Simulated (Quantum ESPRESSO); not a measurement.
# Simulated XPS, UPS and emission spectra of CsPbCl3, part 3 of 19

What would valence photoemission of CsPbCl3 look like, and what sets its shape?

Quantum ESPRESSO 7.5; DFT, PBE, plane waves, ultrasoft GBRV pseudopotentials, scalar-relativistic (the session's first sound run).

So far. Step 2 (The base run: self-consistent run): At this level the gap is 1.94 eV on the k-mesh of the self-consistent run, which can miss the band edges.

### Step 4. Projected DOS and spectra

projwfc.x splits the states by atom and shell, which the spectra need, since each shell has its own cross section.

The input, projwfc.in:

```
&projwfc
  prefix = 'pes'
  outdir = './tmp'
  filpdos = 'pes'
  ngauss = 0
  degauss = 0.00735
  DeltaE = 0.05
  Emin = -23.13
  Emax = 16.87
/
```

Run with:

```sh
$ OMP_NUM_THREADS=1 mpirun -n 4 projwfc.x -nk 4 -in projwfc.in > projwfc.out
```

The log of the run:

```text
[banner, memory and clock lines left out]
Program PROJWFC v.7.5 starts

          URL

     ./tmp/pes.save/

     IMPORTANT: XC functional enforced from input :
     Exchange-correlation= PBE
                           (   1   4   3   4   0   0   0)
     Any further DFT definition will be discarded
     Please, verify this is what you really want

     G-vector sticks info

     Check: negative core charge=   -0.000005

     negative rho (up, down):  5.943E-02 0.000E+00

     Gaussian broadening (read from input): ngauss,degauss=   0    0.007350

     Calling projwave ....

  Problem Sizes
  natomwfc =           34
  nbnd     =           36
  nkstot   =           35
  npwx     =         5112
  nkb      =           90

     Atomic states used for projection
     (read from pseudopotential files):

     state #   1: atom   1 (Pb ), wfc  1 (l=2 m= 1)
     state #   2: atom   1 (Pb ), wfc  1 (l=2 m= 2)
     state #   3: atom   1 (Pb ), wfc  1 (l=2 m= 3)
     state #   4: atom   1 (Pb ), wfc  1 (l=2 m= 4)
     state #   5: atom   1 (Pb ), wfc  1 (l=2 m= 5)
     state #   6: atom   1 (Pb ), wfc  2 (l=0 m= 1)
     state #   7: atom   1 (Pb ), wfc  3 (l=1 m= 1)
     state #   8: atom   1 (Pb ), wfc  3 (l=1 m= 2)
     state #   9: atom   1 (Pb ), wfc  3 (l=1 m= 3)
     state #  10: atom   2 (Cs ), wfc  1 (l=0 m= 1)
     state #  11: atom   2 (Cs ), wfc  2 (l=1 m= 1)
     state #  12: atom   2 (Cs ), wfc  2 (l=1 m= 2)
     state #  13: atom   2 (Cs ), wfc  2 (l=1 m= 3)
     state #  14: atom   2 (Cs ), wfc  3 (l=2 m= 1)
     state #  15: atom   2 (Cs ), wfc  3 (l=2 m= 2)
     state #  16: atom   2 (Cs ), wfc  3 (l=2 m= 3)
     state #  17: atom   2 (Cs ), wfc  3 (l=2 m= 4)
     state #  18: atom   2 (Cs ), wfc  3 (l=2 m= 5)
     state #  19: atom   2 (Cs ), wfc  4 (l=0 m= 1)
     state #  20: atom   2 (Cs ), wfc  5 (l=1 m= 1)
     state #  21: atom   2 (Cs ), wfc  5 (l=1 m= 2)
     state #  22: atom   2 (Cs ), wfc  5 (l=1 m= 3)
     state #  23: atom   3 (Cl ), wfc  1 (l=0 m= 1)
     state #  24: atom   3 (Cl ), wfc  2 (l=1 m= 1)
     state #  25: atom   3 (Cl ), wfc  2 (l=1 m= 2)
     state #  26: atom   3 (Cl ), wfc  2 (l=1 m= 3)
     state #  27: atom   4 (Cl ), wfc  1 (l=0 m= 1)
     state #  28: atom   4 (Cl ), wfc  2 (l=1 m= 1)
     state #  29: atom   4 (Cl ), wfc  2 (l=1 m= 2)
     state #  30: atom   4 (Cl ), wfc  2 (l=1 m= 3)
     state #  31: atom   5 (Cl ), wfc  1 (l=0 m= 1)
     state #  32: atom   5 (Cl ), wfc  2 (l=1 m= 1)
     state #  33: atom   5 (Cl ), wfc  2 (l=1 m= 2)
     state #  34: atom   5 (Cl ), wfc  2 (l=1 m= 3)

 k =   0.0000000000  0.0000000000  0.0000000000
==== e(   1) =   -17.18562 eV ====
     psi = 0.996*[#  10]+0.004*[#  19]
    |psi|^2 = 1.000
==== e(   2) =   -12.63954 eV ====
     psi = 0.449*[#   1]+0.449*[#   4]+0.030*[#  23]+0.030*[#  27]+0.030*[#  31]
          +0.006*[#  14]+0.006*[#  17]
    |psi|^2 = 1.000
==== e(   3) =   -12.63954 eV ====
     psi = 0.449*[#   1]+0.449*[#   4]+0.030*[#  23]+0.030*[#  27]+0.030*[#  31]
          +0.006*[#  14]+0.006*[#  17]
    |psi|^2 = 1.000
==== e(   4) =   -12.39645 eV ====
     psi = 0.333*[#   2]+0.333*[#   3]+0.333*[#   5]
    |psi|^2 = 1.000
==== e(   5) =   -12.39645 eV ====
     psi = 0.333*[#   2]+0.333*[#   3]+0.333*[#   5]
    |psi|^2 = 1.000
==== e(   6) =   -12.39645 eV ====
     psi = 0.333*[#   2]+0.333*[#   3]+0.333*[#   5]
    |psi|^2 = 1.000
==== e(   7) =   -10.99427 eV ====
     psi = 0.257*[#  23]+0.257*[#  27]+0.257*[#  31]+0.159*[#  19]+0.069*[#   6]
          +0.002*[#  10]
    |psi|^2 = 1.000
==== e(   8) =   -10.11828 eV ====
     psi = 0.279*[#  23]+0.279*[#  27]+0.279*[#  31]+0.051*[#   1]+0.051*[#   4]
          +0.030*[#  14]+0.030*[#  17]
    |psi|^2 = 0.999
==== e(   9) =   -10.11828 eV ====
     psi = 0.279*[#  23]+0.279*[#  27]+0.279*[#  31]+0.051*[#   1]+0.051*[#   4]
          +0.030*[#  14]+0.030*[#  17]
    |psi|^2 = 0.999
==== e(  10) =    -3.98739 eV ====
     psi = 0.318*[#  11]+0.318*[#  12]+0.318*[#  13]+0.007*[#  20]+0.007*[#  21]
          +0.007*[#  22]+0.003*[#   7]+0.003*[#   8]+0.003*[#   9]+0.002*[#  24]
          +0.002*[#  25]+0.002*[#  28]+0.002*[#  30]+0.002*[#  33]+0.002*[#  34]

    |psi|^2 = 1.000
==== e(  11) =    -3.98739 eV ====
     psi = 0.318*[#  11]+0.318*[#  12]+0.318*[#  13]+0.007*[#  20]+0.007*[#  21]
          +0.007*[#  22]+0.003*[#   7]+0.003*[#   8]+0.003*[#   9]+0.002*[#  24]
          +0.002*[#  25]+0.002*[#  28]+0.002*[#  30]+0.002*[#  33]+0.002*[#  34]

    |psi|^2 = 1.000
==== e(  12) =    -3.98739 eV ====
     psi = 0.318*[#  11]+0.318*[#  12]+0.318*[#  13]+0.007*[#  20]+0.007*[#  21]
          +0.007*[#  22]+0.003*[#   7]+0.003*[#   8]+0.003*[#   9]+0.002*[#  24]
          +0.002*[#  25]+0.002*[#  28]+0.002*[#  30]+0.002*[#  33]+0.002*[#  34]

    |psi|^2 = 1.000
==== e(  13) =    -2.44504 eV ====
     psi = 0.876*[#   6]+0.036*[#  23]+0.036*[#  27]+0.036*[#  31]+0.012*[#  19]

    |psi|^2 = 0.997
==== e(  14) =    -0.49648 eV ====
     psi = 0.201*[#  26]+0.201*[#  29]+0.201*[#  32]+0.084*[#   7]+0.084*[#   8]
          +0.084*[#   9]+0.018*[#  24]+0.018*[#  25]+0.018*[#  28]+0.018*[#  30]
          +0.018*[#  33]+0.018*[#  34]+0.009*[#  20]+0.009*[#  21]+0.009*[#  22]
          +0.003*[#  11]+0.003*[#  12]+0.003*[#  13]
    |psi|^2 = 0.998
==== e(  15) =    -0.49648 eV ====
     psi = 0.201*[#  26]+0.201*[#  29]+0.201*[#  32]+0.084*[#   7]+0.084*[#   8]
          +0.084*[#   9]+0.018*[#  24]+0.018*[#  25]+0.018*[#  28]+0.018*[#  30]
          +0.018*[#  33]+0.018*[#  34]+0.009*[#  20]+0.009*[#  21]+0.009*[#  22]
          +0.003*[#  11]+0.003*[#  12]+0.003*[#  13]
    |psi|^2 = 0.998
==== e(  16) =    -0.49648 eV ====
     psi = 0.201*[#  26]+0.201*[#  29]+0.201*[#  32]+0.084*[#   7]+0.084*[#   8]
          +0.084*[#   9]+0.018*[#  24]+0.018*[#  25]+0.018*[#  28]+0.018*[#  30]
          +0.018*[#  33]+0.018*[#  34]+0.009*[#  20]+0.009*[#  21]+0.009*[#  22]
          +0.003*[#  11]+0.003*[#  12]+0.003*[#  13]
    |psi|^2 = 0.998
[...]
psi = 0.166*[#  24]+0.166*[#  25]+0.166*[#  28]+0.166*[#  30]+0.166*[#  33]
          +0.166*[#  34]
[...]
psi = 0.166*[#  24]+0.166*[#  25]+0.166*[#  28]+0.166*[#  30]+0.166*[#  33]
          +0.166*[#  34]
[...]
psi = 0.166*[#  24]+0.166*[#  25]+0.166*[#  28]+0.166*[#  30]+0.166*[#  33]
          +0.166*[#  34]
[...]
psi = 0.138*[#  24]+0.138*[#  25]+0.138*[#  28]+0.138*[#  30]+0.138*[#  33]
          +0.138*[#  34]+0.054*[#  26]+0.054*[#  29]+0.054*[#  32]+0.002*[#  11]
          +0.002*[#  12]+0.002*[#  13]
[...]
+0.138*[#  34]+0.054*[#  26]+0.054*[#  29]+0.054*[#  32]+0.002*[#  11]
[...]
+0.001*[#  20]+0.001*[#  21]+0.001*[#  22]
[...]
+0.001*[#  20]+0.001*[#  21]+0.001*[#  22]
[...]
psi = 0.260*[#  15]+0.260*[#  16]+0.260*[#  18]
[...]
+0.002*[#  31]
[...]
+0.006*[#  30]+0.006*[#  33]+0.006*[#  34]
[...]
+0.006*[#  30]+0.006*[#  33]+0.006*[#  34]
[...]
psi = 0.035*[#  15]+0.035*[#  16]+0.035*[#  18]
[...]
+0.022*[#  22]
[...]
+0.022*[#  22]
[...]
+0.002*[#  27]+0.002*[#  31]
[...]
k =   0.0000000000  0.0000000000  0.2500000000
[...]
+0.002*[#  17]
[...]
+0.001*[#  26]+0.001*[#  29]+0.001*[#  32]
[...]
psi = 0.333*[#   2]+0.333*[#   3]+0.333*[#   5]
[...]
psi = 0.333*[#   2]+0.333*[#   3]+0.333*[#   5]
[...]
+0.004*[#   9]+0.002*[#   1]+0.002*[#   4]+0.002*[#  10]
[...]
+0.009*[#   7]+0.009*[#   8]+0.009*[#   9]+0.003*[#  19]
[...]
+0.001*[#  30]+0.001*[#  33]+0.001*[#  34]
[...]
+0.002*[#  13]
[...]
+0.002*[#  13]
[...]
+0.001*[#  10]
[...]
+0.159*[#  34]+0.021*[#  14]+0.021*[#  17]
[...]
+0.002*[#  17]
[...]
+0.002*[#  26]+0.002*[#  29]+0.002*[#  32]
[...]
+0.001*[#  20]+0.001*[#  21]+0.001*[#  22]
[...]
psi = 0.005*[#  20]+0.005*[#  21]+0.005*[#  22]+0.003*[#  19]
[...]
k =   0.0000000000  0.0000000000  0.3750000000
[...]
k =   0.0000000000  0.0000000000 -0.5000000000
[...]
+0.003*[#  22]+0.003*[#  23]+0.003*[#  27]+0.003*[#  31]
[...]
+0.003*[#   4]+0.002*[#  23]+0.002*[#  27]+0.002*[#  31]
[...]
k =   0.0000000000  0.1250000000  0.1250000000
[...]
+0.164*[#  34]+0.004*[#  15]+0.004*[#  16]+0.004*[#  18]
[...]
+0.002*[#  28]+0.002*[#  30]+0.002*[#  33]+0.002*[#  34]
[...]
k =   0.0000000000  0.1250000000  0.2500000000
[...]
+0.009*[#   7]+0.009*[#   8]+0.009*[#   9]+0.002*[#  19]
[...]
+0.003*[#  18]+0.001*[#  11]+0.001*[#  12]+0.001*[#  13]
[...]
+0.001*[#  10]+0.001*[#  11]+0.001*[#  12]+0.001*[#  13]
[...]
+0.003*[#  19]+0.002*[#  20]+0.002*[#  21]+0.002*[#  22]
[...]
+0.162*[#  34]+0.007*[#  15]+0.007*[#  16]+0.007*[#  18]
[...]
k =   0.0000000000  0.1250000000  0.3750000000
[...]
k =   0.0000000000  0.1250000000 -0.5000000000
[...]
psi = 0.333*[#   2]+0.333*[#   3]+0.333*[#   5]
[...]
psi = 0.003*[#  20]+0.003*[#  21]+0.003*[#  22]
[...]
k =   0.0000000000  0.2500000000  0.2500000000
[...]
psi = 0.333*[#   2]+0.333*[#   3]+0.333*[#   5]
[...]
psi = 0.333*[#   2]+0.333*[#   3]+0.333*[#   5]
[...]
psi = 0.333*[#   2]+0.333*[#   3]+0.333*[#   5]
[...]
+0.005*[#  28]+0.005*[#  30]+0.005*[#  33]+0.005*[#  34]
[...]
+0.079*[#   9]+0.010*[#  26]+0.010*[#  29]+0.010*[#  32]
[...]
+0.005*[#  30]+0.005*[#  33]+0.005*[#  34]+0.005*[#   6]
[...]
+0.027*[#  16]+0.027*[#  18]+0.016
[... cut ...]
[#  19]+0.013*[#  15]+0.013*[#  16]
[...]
+0.004*[#  20]+0.004*[#  21]+0.004*[#  22]+0.002*[#  10]
[...]
+0.002*[#  20]+0.002*[#  21]+0.002*[#  22]
[...]
+0.002*[#  20]+0.002*[#  21]+0.002*[#  22]
[...]
+0.009*[#  31]+0.005*[#   6]
[...]
+0.009*[#  33]+0.009*[#  34]
[...]
+0.009*[#  33]+0.009*[#  34]
[...]
+0.002*[#  29]+0.002*[#  32]
[...]
+0.003*[#  23]+0.003*[#  27]+0.003*[#  31]
[...]
k =   0.2500000000  0.2500000000  0.3750000000
[...]
+0.003*[#  26]+0.003*[#  29]+0.003*[#  32]
[...]
psi = 0.333*[#   2]+0.333*[#   3]+0.333*[#   5]
[...]
psi = 0.333*[#   2]+0.333*[#   3]+0.333*[#   5]
[...]
psi = 0.333*[#   2]+0.333*[#   3]+0.333*[#   5]
[...]
+0.002*[#   4]
[...]
+0.005*[#  17]+0.001*[#  19]
[...]
+0.002*[#  17]
[...]
+0.003*[#  22]
[...]
+0.002*[#  34]
[...]
+0.002*[#  34]
[...]
+0.001*[#  21]+0.001*[#  22]+0.001*[#  14]+0.001*[#  17]
[...]
+0.001*[#  20]+0.001*[#  21]+0.001*[#  22]
[...]
+0.002*[#  12]+0.002*[#  13]+0.001*[#  19]
[...]
+0.002*[#  11]+0.002*[#  12]+0.002*[#  13]+0.002*[#  10]
[...]
+0.002*[#   7]+0.002*[#   8]+0.002*[#   9]
[...]
+0.004*[#   6]+0.001*[#  23]+0.001*[#  27]+0.001*[#  31]
[...]
+0.005*[#  16]+0.005*[#  18]
[...]
+0.001*[#  17]
[...]
+0.006*[#  31]+0.002*[#  19]
[...]
==== e(  23) =     7.15797 eV ====
     psi = 0.229*[#   7]+0.229*[#   8]+0.229*[#   9]+0.030*[#  23]+0.030*[#  27]
[...]
+0.003*[#  21]+0.003*[#  22]+0.001*[#  19]
    |psi|^2 = 0.964
==== e(  24) =     7.91958 eV ====
     psi = 0.190*[#   7]+0.190*[#   8]+0.190*[#   9]+0.050*[#  26]+0.050*[#  29]
[...]
|psi|^2 = 0.951
==== e(  25) =     8.05496 eV ====
     psi = 0.186*[#   7]+0.186*[#   8]+0.186*[#   9]+0.049*[#   6]+0.046*[#  26]
[...]
+0.001*[#  13]
    |psi|^2 = 0.948
==== e(  26) =     9.24412 eV ====
     psi = 0.417*[#  19]+0.047*[#  15]+0.047*[#  16]+0.047*[#  18]+0.034*[#  20]
[...]
|psi|^2 = 0.894
==== e(  27) =     9.76669 eV ====
     psi = 0.155*[#  14]+0.155*[#  17]+0.122*[#  15]+0.122*[#  16]+0.122*[#  18]
[...]
+0.001*[#  12]+0.001*[#  13]
    |psi|^2 = 0.897
==== e(  28) =     9.80971 eV ====
     psi = 0.325*[#  14]+0.325*[#  17]+0.037*[#  15]+0.037*[#  16]+0.037*[#  18]
[...]
+0.006*[#  28]+0.006*[#  30]+0.006*[#  33]+0.006*[#  34]+0.006*[#  20]
          +0.006*[#  21]+0.006*[#  22]+0.003*[#  23]+0.003*[#  27]+0.003*[#  31]
          +0.003*[#  11]+0.003*[#  12]+0.003*[#  13]+0.001*[#  26]+0.001*[#  29]
          +0.001*[#  32]
    |psi|^2 = 0.901
==== e(  29) =    10.43861 eV ====
     psi = 0.198*[#  15]+0.198*[#  16]+0.198*[#  18]+0.080*[#  14]+0.080*[#  17]
          +0.040*[#   7]+0.040*[#   8]+0.040*[#   9]+0.007*[#  24]+0.007*[#  25]
          +0.007*[#  28]+0.007*[#  30]+0.007*[#  33]+0.007*[#  34]+0.004*[#  20]
          +0.004*[#  21]+0.004*[#  22]+0.003*[#  23]+0.003*[#  27]+0.003*[#  31]

    |psi|^2 = 0.940
==== e(  30) =    10.46371 eV ====
     psi = 0.192*[#  15]+0.192*[#  16]+0.192*[#  18]+0.080*[#  14]+0.080*[#  17]
          +0.067*[#  19]+0.013*[#  24]+0.013*[#  25]+0.013*[#  28]+0.013*[#  30]
          +0.013*[#  33]+0.013*[#  34]+0.012*[#  20]+0.012*[#  21]+0.012*[#  22]
          +0.006*[#   7]+0.006*[#   8]+0.006*[#   9]+0.003*[#   6]
    |psi|^2 = 0.941
```

The job ended after 1.6 s (4 MPI ranks of Arm Neoverse V2, shared host).

Numbers from this step:

```
zero of energy                                 : valence-band maximum
gap from the DOS mesh                          : 1.943 eV
share of occupied states in no projected shell : 0.0015 of the occupied states in the window
```

The DOS has structure finer than the step of the table below, so its rows give means over 1 eV, whole bins alone (the curve runs from -21.6 to 8.06 eV). Peaks (eV: height): total -21.3: 10.2, -16.6: 32.7, -8.1: 31, -2.6: 17.5; Cl 3p -4.3: 3.83, -2.6: 16.8; Cs 5p -8.1: 28.1; Pb 6s -14.9: 0.159, -8.3: 1.09, -8.1: 1.15, -1.7: 0.356; Pb 6p 3.0: 1.89, 4.1: 1.66, 5.2: 1.81, 6.3: 1.28.

The DOS by E, zero at the valence-band maximum; means over each step; 7 of 11 lines; values in states/eV/cell:

| E (eV) | total | Cl 3p | Cs 5p | Pb 6s | Pb 6p | Cs 5d | Cs 6p |
| --- | --- | --- | --- | --- | --- | --- | --- |
| -21 | 1.84 | 0.00134 | 3.3e-5 | 4.2e-5 | 0.00279 | 0.0101 | 0.0159 |
| -20 | 0 | 0 | 0 | 0 | 0 | 0 | 0 |
| -19 | 0 | 0 | 0 | 0 | 0 | 0 | 0 |
| -18 | 0 | 0 | 0 | 0 | 0 | 0 | 0 |
| -17 | 8.53 | 0.0274 | 0 | 4.6e-4 | 0.00413 | 0.0175 | 0.00967 |
| -16 | 1.47 | 0.00187 | 0 | 5.6e-6 | 5.5e-5 | 3.9e-4 | 5.2e-4 |
| -15 | 4.38 | 0.00455 | 0.00175 | 0.0584 | 0.185 | 0.189 | 0.275 |
| -14 | 1.62 | 6.6e-4 | 8.3e-5 | 0.00145 | 0.0307 | 0.0714 | 0.0161 |
| -13 | 0 | 0 | 0 | 0 | 0 | 0 | 0 |
| -12 | 0 | 0 | 0 | 0 | 0 | 0 | 0 |
| -11 | 0 | 0 | 0 | 0 | 0 | 0 | 0 |
| -10 | 0 | 0 | 0 | 0 | 0 | 0 | 0 |
| -9 | 0.338 | 0.103 | 0.00102 | 0.212 | 0.00384 | 0.00798 | 6.2e-4 |
| -8 | 7.40 | 0.385 | 5.80 | 0.894 | 0.0343 | 0.0855 | 0.0969 |
| -7 | 0.261 | 0.0390 | 8.4e-4 | 0.185 | 0.00452 | 0.00168 | 0.00680 |
| -6 | 4.4e-4 | 0 | 0 | 3.8e-4 | 0 | 0 | 0 |
| -5 | 0.683 | 0.490 | 0 | 3.1e-4 | 0.168 | 0.0148 | 0.00830 |
| -4 | 2.91 | 2.18 | 0 | 0.0489 | 0.546 | 0.0428 | 0.0289 |
| -3 | 9.90 | 9.10 | 0 | 0.0326 | 0.146 | 0.264 | 0.188 |
| -2 | 3.70 | 3.39 | 0 | 0.183 | 0.0639 | 0.0234 | 0.00622 |
| -1 | 0.764 | 0.497 | 0 | 0.199 | 0.0513 | 5.0e-4 | 2.3e-4 |
| 0 | 0.0421 | 0.0258 | 0 | 0.0131 | 0.00249 | 7.6e-5 | 0 |
| 1 | 0 | 0 | 0 | 0 | 0 | 0 | 0 |
| 2 | 0.419 | 0.0180 | 0 | 4.8e-4 | 0.311 | 0.0260 | 0.00255 |
| 3 | 1.85 | 0.204 | 0 | 0.0173 | 1.30 | 0.0634 | 0.0211 |
| 4 | 1.95 | 0.283 | 0 | 0.0454 | 0.849 | 0.235 | 0.0681 |
| 5 | 5.75 | 0.602 | 0 | 0.0388 | 1.18 | 2.29 | 0.257 |
| 6 | 6.85 | 0.337 | 0 | 0.0289 | 0.685 | 4.37 | 0.271 |
| 7 | 2.87 | 0.0871 | 0 | 0.00654 | 0.116 | 0.970 | 0.628 |

Sums over each group's atoms; a table of it gives point samples, which can step over narrow peaks. The DOS of the group by E, zero at the valence-band maximum; 7 of 10 lines; values in states/eV:

| E (eV) | Cl3: Cl 3p | Cs2: Cs 5p | Pb1: Pb 6s | Pb1: Pb 6p | Cs2: Cs 5d | Cs2: Cs 6p | Cl3: Cl 3s |
| --- | --- | --- | --- | --- | --- | --- | --- |
| -21 | 7.4e-5 | 0 | 2.3e-6 | 1.5e-4 | 5.6e-4 | 8.7e-4 | 0 |
| -20 | 0 | 0 | 0 | 0 | 0 | 0 | 0 |
| -19 | 0 | 0 | 0 | 0 | 0 | 0 | 0 |
| -18 | 0 | 0 | 0 | 0 | 0 | 0 | 0 |
| -17 | 0.00150 | 0 | 4.9e-5 | 5.2e-4 | 0.00381 | 6.6e-4 | 0.0510 |
| -16 | 0 | 0 | 0 | 0 | 0 | 0 | 0 |
| -15 | 0.00848 | 0.00361 | 0.145 | 0.124 | 0.118 | 0.489 | 3.51 |
| -14 | 0 | 0 | 8.6e-6 | 4.7e-4 | 0.00225 | 2.3e-4 | 0.0581 |
| -13 | 0 | 0 | 0 | 0 | 0 | 0 | 0 |
| -12 | 0 | 0 | 0 | 0 | 0 | 0 | 0 |
| -11 | 0 | 0 | 0 | 0 | 0 | 0 | 0 |
| -10 | 0 | 0 | 0 | 0 | 0 | 0 | 0 |
| -9 | 0.0726 | 0 | 0.142 | 0.00128 | 0.00228 | 6.1e-5 | 0.00206 |
| -8 | 0.391 | 5.50 | 0.928 | 0.0352 | 0.0830 | 0.108 | 0.101 |
| -7 | 0.0247 | 5.1e-4 | 0.159 | 0.00381 | 7.1e-4 | 0.00494 | 0.0193 |
| -6 | 0 | 0 | 0 | 0 | 0 | 0 | 0 |
| -5 | 2.4e-4 | 0 | 0 | 8.3e-5 | 0 | 9.1e-6 | 0 |
| -4 | 0.763 | 0 | 0.0220 | 0.191 | 0.00850 | 0.0130 | 0.0141 |
| -3 | 7.59 | 0 | 0.0154 | 0.116 | 0.314 | 0.295 | 0.0231 |
| -2 | 0.874 | 0 | 0.158 | 0.0430 | 0.00183 | 9.5e-4 | 0.00788 |
| -1 | 0.525 | 0 | 0.219 | 0.0501 | 5.1e-4 | 1.6e-4 | 0.00948 |
| 0 | 0.0127 | 0 | 0.00660 | 2.2e-4 | 7.6e-6 | 0 | 3.9e-5 |
| 1 | 0 | 0 | 0 | 0 | 0 | 0 | 0 |
| 2 | 0.00452 | 0 | 0 | 0.254 | 0.0318 | 7.2e-4 | 0.0442 |
| 3 | 0.283 | 0 | 0.0198 | 1.76 | 0.0624 | 0.0324 | 0.205 |
| 4 | 0.527 | 0 | 0.0913 | 1.51 | 0.170 | 0.157 | 0.254 |
| 5 | 0.697 | 0 | 0.0220 | 1.50 | 1.58 | 0.215 | 0.113 |
| 6 | 0.251 | 0 | 0.00753 | 0.417 | 3.49 | 0.172 | 0.0450 |
| 7 | 0.0575 | 0 | 0.00401 | 0.0567 | 0.509 | 0.682 | 0.0284 |
| 8 | 0.113 | 0 | 0.00703 | 0.0319 | 0.575 | 1.71 | 0.0328 |

[end of part 3 of 19]

[Logs are printed without paths, hosts, clocks, repeated set-up lines and the standing remarks that a program may print on its own settings, such as how far it seeks lower states.]

[Hosts, paths, dates, database ids (printed as entryN), source tags and the programs' standing remarks are cut or masked in the printed files.]

[Maps of the electrostatic potential energy from the unnamed code leave out the sawtooth potential of an applied field or a dipole correction, so their vacuum need not be flat; work functions include it.]

[Peak lists hold at most the 14 tallest peaks of each spectrum; further lines can be left out.]
